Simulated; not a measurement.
Records of electronic-structure calculations.

```
! title: NaSnI3 (model cell, started as cubic perovskite with Sn in the octahedra): the cell at rest
! method: DFT LDA, scalar-relativistic, plane waves, PAW
! program: unnamed code
! settings of one run: cutoff 420 eV, 6×6×6 k-mesh, Methfessel-Paxton occupations, smearing width 0.15 eV
! cost: 4 runs, 62 s in all on 8 threads of Arm Neoverse V1, shared host (the runs of this entry)
! notes: The structure was built from a prototype and need not be the compound’s stable phase. Spin-orbit coupling is left out, which can matter for the heavy elements here. The starting cell was built on a prototype and not taken from a measurement, so the phase need not exist.
! space group after relaxation (within 0.01 Å): Pm-3m
! lattice constant a: 6.010 Å
! lattice constant b: 6.010 Å
! lattice constant c: 6.010 Å
! volume per atom: 43.4 Å³
CELL_PARAMETERS angstrom
6.01000 0.00000 0.00000
0.00000 6.01000 0.00000
0.00000 0.00000 6.01000
ATOMIC_POSITIONS crystal
Na 0.00000 0.00000 0.00000
Sn 0.50000 0.50000 0.50000
I 0.50000 0.50000 0.00000
I 0.50000 0.00000 0.50000
I 0.00000 0.50000 0.50000
```

[Logs are printed without paths, hosts, clocks, repeated set-up lines and the standing remarks that a program may print on its own settings, such as how far it seeks lower states.]

[Hosts, paths, dates, database ids (printed as entryN), source tags and the programs' standing remarks are cut or masked in the printed files.]
